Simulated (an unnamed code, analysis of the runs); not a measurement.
# linear Te chain: one bond drawn out, part 3 of 4

How fast does the current decay across a gap in a linear Te chain?

unnamed code; DFT RPBE, plane waves, PAW; relaxation of a chain's period (the session's first sound run).

So far, conductance of the junction (G₀): step 4 (transmission, stretch of the bond -0.2 Å) 2.95; step 5 (stretch of the bond 0.3 Å) 2.84.

### Step 6. Landauer integrals

This step: Landauer integrals over the computed T(E), interpolated linearly between its energies (analysis of the runs above).

Conductance and thermopower are moments of T(E) over the thermal window; sliding the window along E stands for a gate that leaves T(E) rigid.

This step gave:

| Item | Value |
| --- | --- |
| conductance at 300 K, interpolated from T(E) | 2.844 G₀ |
| thermopower at 300 K | -0.2354 μV/K |
| Lorenz number over L0 | 0.9974 |

T(E) held rigid; rough near sharp steps of T(E). Table of conductance at 300 K by shift of the leads' level:

```
shift of the leads' level (eV)  conductance at 300 K (G₀)
                         -1.65                       2.00
                         -1.55                       2.11
                         -1.45                       2.20
                         -1.40                       2.24
                         -1.30                       2.32
                         -1.20                       2.39
                         -1.10                       2.46
                         -1.05                       2.48
                         -0.95                       2.53
                         -0.85                       2.57
                         -0.75                       2.60
                         -0.65                       2.63
                         -0.60                       2.64
                         -0.50                       2.68
                         -0.40                       2.72
                         -0.30                       2.76
                         -0.20                       2.80
                         -0.15                       2.81
                         -0.05                       2.84
                          0.05                       2.85
                          0.15                       2.84
                          0.20                       2.82
                          0.30                       2.78
                          0.40                       2.71
                          0.50                       2.62
                          0.60                       2.48
                          0.65                       2.12
                          0.75                       1.02
                          0.85                      0.929
                          0.95                      0.926
                          1.05                      0.926
                          1.10                      0.926
                          1.20                      0.926
                          1.30                      0.926
                          1.40                      0.926
                          1.45                      0.926
                          1.55                      0.926
                          1.65                      0.925
```

T(E) held rigid; rough near sharp steps of T(E). The thermopower at 300 K by shift of the leads' level:

```csv
shift of the leads' level (eV),thermopower at 300 K (μV/K)
-1.65,-4.77
-1.55,-3.38
-1.40,-2.56
-1.30,-2.36
-1.20,-2.13
-1.10,-1.79
-0.95,-1.21
-0.85,-0.932
-0.75,-0.801
-0.65,-0.822
-0.50,-1.02
-0.40,-1.12
-0.30,-1.10
-0.15,-0.787
-0.05,-0.438
0.05,-0.0133
0.15,0.519
0.30,1.60
0.40,2.24
0.50,2.59
0.65,37.7
0.75,30.5
0.85,1.52
0.95,0.0394
1.10,0.00749
1.20,0.0105
1.30,0.0133
1.40,0.0159
1.55,0.0193
1.65,0.0213
```

The two levels move by half the bias each and T(E) is held rigid. Table of current from the zero-bias T(E) by bias:

```csv
bias (V),current from the zero-bias T(E) (μA)
0.000,0
0.100,22.0
0.200,44.0
0.300,66.0
0.400,87.8
0.500,110
0.600,131
0.700,152
0.800,174
0.900,194
1.000,215
1.100,235
1.200,256
1.300,275
1.400,292
1.500,306
1.600,320
1.700,334
1.800,347
1.900,361
2.000,374
```

By hand, Mott's formula: S = −(π²k²T/3e) d ln T/dE, and π²k²T/3e = 7.33 μV/K × eV at 300 K. The computed T is 2.83 at -0.075 eV and 2.85 at +0.065 eV, so d ln T/dE ≈ 0.0360 per eV and S ≈ -0.264 μV/K, against -0.235 from the integrals.

The thermopower is -0.235 μV/K. The Lorenz ratio is 1.00, where the Wiedemann-Franz law gives 1. Moving the level by up to 0.1 eV either way gives -0.62 to 0.23 μV/K.

### Step 7. The open system, stretch of the bond 0.7 Å

This step: DFT RPBE, plane waves, PAW; transmission of a junction in a chain (unnamed code).

The bond is now opened by 0.7 Å, the other bonds kept.

The cell differs from the one that the last finished run ended in (c 33.555 → 33.955 Å).

The input, input.yaml:

```yaml
crystal:
  lattice:
    - [7.5, 0.0, 0.0]
    - [0.0, 7.5, 0.0]
    - [0.0, 0.0, 33.9553794528]
  atoms:
    - { symbol: Te, position: [0.5, 0.5, 0.0] }
    - { symbol: Te, position: [0.5, 0.5, 0.081615392] }
    - { symbol: Te, position: [0.5, 0.5, 0.163230785] }
    - { symbol: Te, position: [0.5, 0.5, 0.244846177] }
    - { symbol: Te, position: [0.5, 0.5, 0.32646157] }
    - { symbol: Te, position: [0.5, 0.5, 0.408076962] }
    - { symbol: Te, position: [0.5, 0.5, 0.510307645] }
    - { symbol: Te, position: [0.5, 0.5, 0.591923038] }
    - { symbol: Te, position: [0.5, 0.5, 0.67353843] }
    - { symbol: Te, position: [0.5, 0.5, 0.755153823] }
    - { symbol: Te, position: [0.5, 0.5, 0.836769215] }
    - { symbol: Te, position: [0.5, 0.5, 0.918384608] }
kpoints:
  mp_grid: { grid: [1, 1, 4] }
scf:
  occupations: { method: fermi_dirac, width: 0.05 }
hamiltonian:
  xc: rpbe
output:
  transmission:
    e_range: [-2, 2]
    de: 0.035
    kmesh: [1, 1]
    reduced_basis: true
    leads: [[11, 0]]
  dos: { projected: true, e_range: [-4, 3] }
  write_potential: true
  write_density: true
  volumetric_format: npy
```

The run is started by

```
> dft run input.yaml --threads 4 --pin off --max-ram 8192MiB --backend cpu --events-out ev --progress --plain --runs-dir out
```

Numbers of over 12 decimals in the logs are rounded to 6 here.

The log of the run:

```text
[...]
Crystal: 12 atoms, lattice volume = 1909.990 Å³
Basis set: ecut = 420 eV, 37393 PW (Γ)
Bands: 116, of which v1, the nominal top of the filled ones, is band 96 counted from 1 (95 counted from 0)
Symmetry: 16 space group operations
[...]
k-points: 3 of 4
[...]
basis      : 497 plane waves across, 43 finite elements along
  points     : 1, standing for a mesh of 1 x 1
[...]
filled         : 18.9 meV over the level at which it is neutral
    channels       : 3.000000e0 a spin
[...]
junction   : crystal 0 to crystal 0, -0.69 to 30.50 Å
    transmission   : 2.104445e0 a spin
[...]
conductance    : 2.8905e14 S/m² at 300 K (2.8903e14 on every other energy)
[...]
resistance     : 1.0397e-3 Ω µm² beyond half of each lead's own
[key lines of the parts left out:]
SCF converged after 9 iterations
Free energy (F): -83859.798161 eV
Fermi energy:    -2.265731 eV
```

Run time: 40 s. Hardware: 4 threads of Intel Xeon 6975P-C (Granite Rapids), shared host; peak memory 3.3 GiB; 2.4 min of CPU time.

The conductance is 2.10 G₀, with 3 channels a spin open in the lead. The conductance is 0.74 times that of the last run that gave one. The lead's Hamiltonian steps by 61.4 meV, which the program calls too much for a lead.

### Step 8. Transmission, stretch of the bond 1.2 Å

The bond is now opened by 1.2 Å, the other bonds kept.

The cell differs from the one that the last finished run ended in (c 33.955 → 34.455 Å).

input.yaml, the sections that differ from step 7:

```yaml
crystal:
  lattice:
    - [7.5, 0.0, 0.0]
    - [0.0, 7.5, 0.0]
    - [0.0, 0.0, 34.4553794528]
  atoms:
    - { symbol: Te, position: [0.5, 0.5, 0.0] }
    - { symbol: Te, position: [0.5, 0.5, 0.080431029] }
    - { symbol: Te, position: [0.5, 0.5, 0.160862058] }
    - { symbol: Te, position: [0.5, 0.5, 0.241293087] }
    - { symbol: Te, position: [0.5, 0.5, 0.321724116] }
    - { symbol: Te, position: [0.5, 0.5, 0.402155145] }
    - { symbol: Te, position: [0.5, 0.5, 0.517413827] }
    - { symbol: Te, position: [0.5, 0.5, 0.597844855] }
    - { symbol: Te, position: [0.5, 0.5, 0.678275884] }
    - { symbol: Te, position: [0.5, 0.5, 0.758706913] }
    - { symbol: Te, position: [0.5, 0.5, 0.839137942] }
    - { symbol: Te, position: [0.5, 0.5, 0.919568971] }
# kpoints, scf, hamiltonian, output: as in step 7
```

The log of the run:

```text
[...]
Crystal: 12 atoms, lattice volume = 1938.115 Å³
Basis set: ecut = 420 eV, 37923 PW (Γ)
Bands: 116, of which v1, the nominal top of the filled ones, is band 96 counted from 1 (95 counted from 0)
Symmetry: 16 space group operations
[...]
k-points: 3 of 4
[...]
basis      : 497 plane waves across, 43 finite elements along
  points     : 1, standing for a mesh of 1 x 1
[...]
filled         : 29.3 meV over the level at which it is neutral
    channels       : 3.000000e0 a spin
[...]
junction   : crystal 0 to crystal 0, -0.69 to 31.00 Å
    transmission   : 9.149926e-1 a spin
[...]
conductance    : 1.2526e14 S/m² at 300 K (1.2525e14 on every other energy)
[...]
resistance     : 5.5633e-3 Ω µm² beyond half of each lead's own
[key lines of the parts left out:]
SCF converged after 9 iterations
Free energy (F): -83859.663261 eV
Fermi energy:    -2.305279 eV
```

Run time: 41 s. Hardware: 4 threads; peak memory 3.4 GiB; 2.5 min of CPU time.

The conductance is 0.909 G₀, with 3 channels a spin open in the lead. The conductance is 0.43 times that of the last run that gave one. The lead's Hamiltonian steps by 82.7 meV, which the program calls too much for a lead. The largest term of the program's error estimate is 12 %.

### Step 9. Transmission between the leads, stretch of the bond 1.8 Å

The bond is now opened by 1.8 Å, the other bonds kept.

The cell differs from the one that the last finished run ended in (c 34.455 → 35.055 Å).

The input, input.yaml:

```yaml
crystal:
  lattice:
    - [7.5, 0.0, 0.0]
    - [0.0, 7.5, 0.0]
    - [0.0, 0.0, 35.0553794528]
  atoms:
    - { symbol: Te, position: [0.5, 0.5, 0.0] }
    - { symbol: Te, position: [0.5, 0.5, 0.079054389] }
    - { symbol: Te, position: [0.5, 0.5, 0.158108779] }
    - { symbol: Te, position: [0.5, 0.5, 0.237163168] }
    - { symbol: Te, position: [0.5, 0.5, 0.316217558] }
    - { symbol: Te, position: [0.5, 0.5, 0.395271947] }
    - { symbol: Te, position: [0.5, 0.5, 0.525673663] }
    - { symbol: Te, position: [0.5, 0.5, 0.604728053] }
    - { symbol: Te, position: [0.5, 0.5, 0.683782442] }
    - { symbol: Te, position: [0.5, 0.5, 0.762836832] }
    - { symbol: Te, position: [0.5, 0.5, 0.841891221] }
    - { symbol: Te, position: [0.5, 0.5, 0.920945611] }
kpoints:
  mp_grid: { grid: [1, 1, 4] }
scf:
  occupations: { method: fermi_dirac, width: 0.05 }
hamiltonian:
  xc: rpbe
output:
  transmission:
    e_range: [-2, 2]
    de: 0.035
    kmesh: [1, 1]
    reduced_basis: true
    leads: [[11, 0]]
  dos: { projected: true, e_range: [-4, 3] }
  write_potential: true
  write_density: true
  volumetric_format: npy
  elf: true
```

The log of the run:

```text
[...]
Crystal: 12 atoms, lattice volume = 1971.865 Å³
Basis set: ecut = 420 eV, 38589 PW (Γ)
Bands: 116, of which v1, the nominal top of the filled ones, is band 96 counted from 1 (95 counted from 0)
Symmetry: 16 space group operations
[...]
k-points: 3 of 4
[...]
basis      : 497 plane waves across, 44 finite elements along
  points     : 1, standing for a mesh of 1 x 1
[...]
filled         : 32.7 meV over the level at which it is neutral
    channels       : 3.000000e0 a spin
[...]
junction   : crystal 0 to crystal 0, -0.69 to 31.60 Å
    transmission   : 2.264140e-1 a spin
[...]
conductance    : 3.0990e13 S/m² at 300 K (3.0990e13 on every other energy)
[...]
resistance     : 2.9848e-2 Ω µm² beyond half of each lead's own
[key lines of the parts left out:]
SCF converged after 9 iterations
Free energy (F): -83859.618145 eV
Fermi energy:    -2.348507 eV
```

It took 30 s on 4 threads; peak memory 3.4 GiB; 1.9 min of CPU time.

The conductance is 0.225 G₀, with 3 channels a spin open in the lead. The conductance is 0.25 times that of the last run that gave one. The lead's Hamiltonian steps by 89.9 meV, which the program calls too much for a lead. The largest term of the program's error estimate is 17 %.

### Step 10. Landauer integrals

This step: Landauer integrals over the computed T(E), interpolated linearly between its energies (analysis of the runs above).

Numbers from this step:

```yaml
conductance_at_300_k_interpolated_from_t_e: 0.2247 G₀
thermopower_at_300_k: -6.412 μV/K
lorenz_number_over_l0: 0.9634
```

T(E) held rigid; rough near sharp steps of T(E). Table of conductance at 300 K by shift of the leads' level:

| shift of the leads' level (eV) | conductance at 300 K (G₀) |
| --- | --- |
| -1.65 | 0.0515 |
| -1.55 | 0.0550 |
| -1.45 | 0.0585 |
| -1.40 | 0.0602 |
| -1.30 | 0.0639 |
| -1.20 | 0.0683 |
| -1.10 | 0.0734 |
| -1.05 | 0.0763 |
| -0.95 | 0.0824 |
| -0.85 | 0.0887 |
| -0.75 | 0.0949 |
| -0.65 | 0.101 |
| -0.60 | 0.105 |
| -0.50 | 0.113 |
| -0.40 | 0.124 |
| -0.30 | 0.141 |
| -0.20 | 0.165 |
| -0.15 | 0.180 |
| -0.05 | 0.212 |
| 0.05 | 0.232 |
| 0.15 | 0.223 |
| 0.20 | 0.209 |
| 0.30 | 0.176 |
| 0.40 | 0.152 |
| 0.50 | 0.142 |
| 0.60 | 0.149 |
| 0.65 | 0.149 |
| 0.75 | 0.116 |
| 0.85 | 0.115 |
| 0.95 | 0.119 |
| 1.05 | 0.122 |
| 1.10 | 0.124 |
| 1.20 | 0.127 |
| 1.30 | 0.130 |
| 1.40 | 0.134 |
| 1.45 | 0.136 |
| 1.55 | 0.139 |
| 1.65 | 0.143 |

T(E) held rigid; rough near sharp steps of T(E). Table of thermopower at 300 K by shift of the leads' level:

| shift of the leads' level (eV) | thermopower at 300 K (μV/K) |
| --- | --- |
| -1.65 | -5.07 |
| -1.55 | -4.62 |
| -1.45 | -4.32 |
| -1.40 | -4.32 |
| -1.30 | -4.60 |
| -1.20 | -5.07 |
| -1.10 | -5.50 |
| -1.05 | -5.62 |
| -0.95 | -5.57 |
| -0.85 | -5.20 |
| -0.75 | -4.83 |
| -0.65 | -4.85 |
| -0.60 | -5.10 |
| -0.50 | -6.17 |
| -0.40 | -8.04 |
| -0.30 | -10.5 |
| -0.20 | -12.5 |
| -0.15 | -12.7 |
| -0.05 | -9.82 |
| 0.05 | -1.97 |
| 0.15 | 7.38 |
| 0.20 | 10.7 |
| 0.30 | 12.2 |
| 0.40 | 8.15 |
| 0.50 | 1.30 |
| 0.60 | -3.76 |
| 0.65 | 9.66 |
| 0.75 | 8.19 |
| 0.85 | -1.61 |
| 0.95 | -2.04 |
| 1.05 | -2.01 |
| 1.10 | -2.00 |
| 1.20 | -1.97 |
| 1.30 | -1.95 |
| 1.40 | -1.93 |
| 1.45 | -1.92 |
| 1.55 | -1.92 |
| 1.65 | -1.92 |

The two levels move by half the bias each and T(E) is held rigid. Current from the zero-bias T(E) against bias:

```csv
bias (V),current from the zero-bias T(E) (μA)
0.000,0
0.100,1.73
0.200,3.42
0.300,5.03
0.400,6.54
0.500,7.93
0.600,9.21
0.700,10.4
0.800,11.5
0.900,12.5
1.000,13.5
1.100,14.5
1.200,15.5
1.300,16.5
1.400,17.4
1.500,18.3
1.600,19.1
1.700,19.9
1.800,20.6
1.900,21.4
2.000,22.2
```

The thermopower is -6.41 μV/K. The Lorenz ratio is 0.96, where the Wiedemann-Franz law gives 1. Moving the level by up to 0.1 eV either way gives -12 to 2.9 μV/K.

### Step 11. Transmission, stretch of the bond 2.5 Å

This step: DFT RPBE, plane waves, PAW; transmission of a junction in a chain (unnamed code).

The bond is now opened by 2.5 Å, the other bonds kept.

The cell differs from the one that the last finished run ended in (c 35.055 → 35.755 Å).

The input, input.yaml:

```yaml
crystal:
  lattice:
    - [7.5, 0.0, 0.0]
    - [0.0, 7.5, 0.0]
    - [0.0, 0.0, 35.7553794528]
  atoms:
    - { symbol: Te, position: [0.5, 0.5, 0.0] }
    - { symbol: Te, position: [0.5, 0.5, 0.077506704] }
    - { symbol: Te, position: [0.5, 0.5, 0.155013409] }
    - { symbol: Te, position: [0.5, 0.5, 0.232520113] }
    - { symbol: Te, position: [0.5, 0.5, 0.310026817] }
    - { symbol: Te, position: [0.5, 0.5, 0.387533521] }
    - { symbol: Te, position: [0.5, 0.5, 0.534959774] }
    - { symbol: Te, position: [0.5, 0.5, 0.612466479] }
    - { symbol: Te, position: [0.5, 0.5, 0.689973183] }
    - { symbol: Te, position: [0.5, 0.5, 0.767479887] }
    - { symbol: Te, position: [0.5, 0.5, 0.844986591] }
    - { symbol: Te, position: [0.5, 0.5, 0.922493296] }
kpoints:
  mp_grid: { grid: [1, 1, 4] }
scf:
  occupations: { method: fermi_dirac, width: 0.05 }
hamiltonian:
  xc: rpbe
output:
  transmission:
    e_range: [-2, 2]
    de: 0.035
    kmesh: [1, 1]
    reduced_basis: true
    leads: [[11, 0]]
  dos: { projected: true, e_range: [-4, 3] }
  write_potential: true
  write_density: true
  volumetric_format: npy
```

The log of the run:

```text
[...]
Crystal: 12 atoms, lattice volume = 2011.240 Å³
Basis set: ecut = 420 eV, 39287 PW (Γ)
Bands: 116, of which v1, the nominal top of the filled ones, is band 96 counted from 1 (95 counted from 0)
Symmetry: 16 space group operations
[...]
k-points: 3 of 4
[...]
basis      : 497 plane waves across, 45 finite elements along
  points     : 1, standing for a mesh of 1 x 1
[...]
filled         : 33.1 meV over the level at which it is neutral
    channels       : 3.000000e0 a spin
[...]
junction   : crystal 0 to crystal 0, -0.69 to 32.30 Å
    transmission   : 4.045008e-2 a spin
[...]
conductance    : 5.5479e12 S/m² at 300 K (5.5488e12 on every other energy)
[...]
resistance     : 1.7783e-1 Ω µm² beyond half of each lead's own
[key lines of the parts left out:]
SCF converged after 9 iterations
Free energy (F): -83859.606617 eV
Fermi energy:    -2.399186 eV
```

It took 30 s on 4 threads; peak memory 3.5 GiB.

The conductance is 0.0403 G₀, with 3 channels a spin open in the lead. The conductance is 0.18 times that of the last run that gave one. The lead's Hamiltonian steps by 91.4 meV, which the program calls too much for a lead. The largest term of the program's error estimate is 19 %.

### Step 12. The open system, stretch of the bond 3.3 Å

The bond is now opened by 3.3 Å, the other bonds kept.

The cell differs from the one that the last finished run ended in (c 35.755 → 36.555 Å).

input.yaml, the sections that differ from step 11:

```yaml
crystal:
  lattice:
    - [7.5, 0.0, 0.0]
    - [0.0, 7.5, 0.0]
    - [0.0, 0.0, 36.5553794528]
  atoms:
    - { symbol: Te, position: [0.5, 0.5, 0.0] }
    - { symbol: Te, position: [0.5, 0.5, 0.075810501] }
    - { symbol: Te, position: [0.5, 0.5, 0.151621001] }
    - { symbol: Te, position: [0.5, 0.5, 0.227431502] }
    - { symbol: Te, position: [0.5, 0.5, 0.303242003] }
    - { symbol: Te, position: [0.5, 0.5, 0.379052504] }
    - { symbol: Te, position: [0.5, 0.5, 0.545136996] }
    - { symbol: Te, position: [0.5, 0.5, 0.620947496] }
    - { symbol: Te, position: [0.5, 0.5, 0.696757997] }
    - { symbol: Te, position: [0.5, 0.5, 0.772568498] }
    - { symbol: Te, position: [0.5, 0.5, 0.848378999] }
    - { symbol: Te, position: [0.5, 0.5, 0.924189499] }
# kpoints, scf, hamiltonian, output: as in step 11
```

The log of the run:

```text
[...]
Crystal: 12 atoms, lattice volume = 2056.240 Å³
Basis set: ecut = 420 eV, 40179 PW (Γ)
Bands: 116, of which v1, the nominal top of the filled ones, is band 96 counted from 1 (95 counted from 0)
Symmetry: 16 space group operations
[...]
k-points: 3 of 4
[...]
basis      : 497 plane waves across, 46 finite elements along
  points     : 1, standing for a mesh of 1 x 1
[...]
filled         : 33.1 meV over the level at which it is neutral
    channels       : 3.000000e0 a spin
[...]
junction   : crystal 0 to crystal 0, -0.69 to 33.10 Å
    transmission   : 5.829943e-3 a spin
[...]
conductance    : 8.0199e11 S/m² at 300 K (8.0227e11 on every other energy)
[...]
resistance     : 1.2445e0 Ω µm² beyond half of each lead's own
[key lines of the parts left out:]
SCF converged after 9 iterations
Free energy (F): -83859.600318 eV
Fermi energy:    -2.455917 eV
```

The job ended after 34 s (4 threads; peak memory 3.5 GiB).

The conductance is 0.00582 G₀, with 3 channels a spin open in the lead. The conductance is 0.14 times that of the last run that gave one. The lead's Hamiltonian steps by 91.6 meV, which the program calls too much for a lead. The largest term of the program's error estimate is 21 %.

(Continued in part 4 of 4.)

[Logs are printed without paths, hosts, clocks, repeated set-up lines and the standing remarks that a program may print on its own settings, such as how far it seeks lower states.]

[Hosts, paths, dates, database ids (printed as entryN), source tags and the programs' standing remarks are cut or masked in the printed files.]
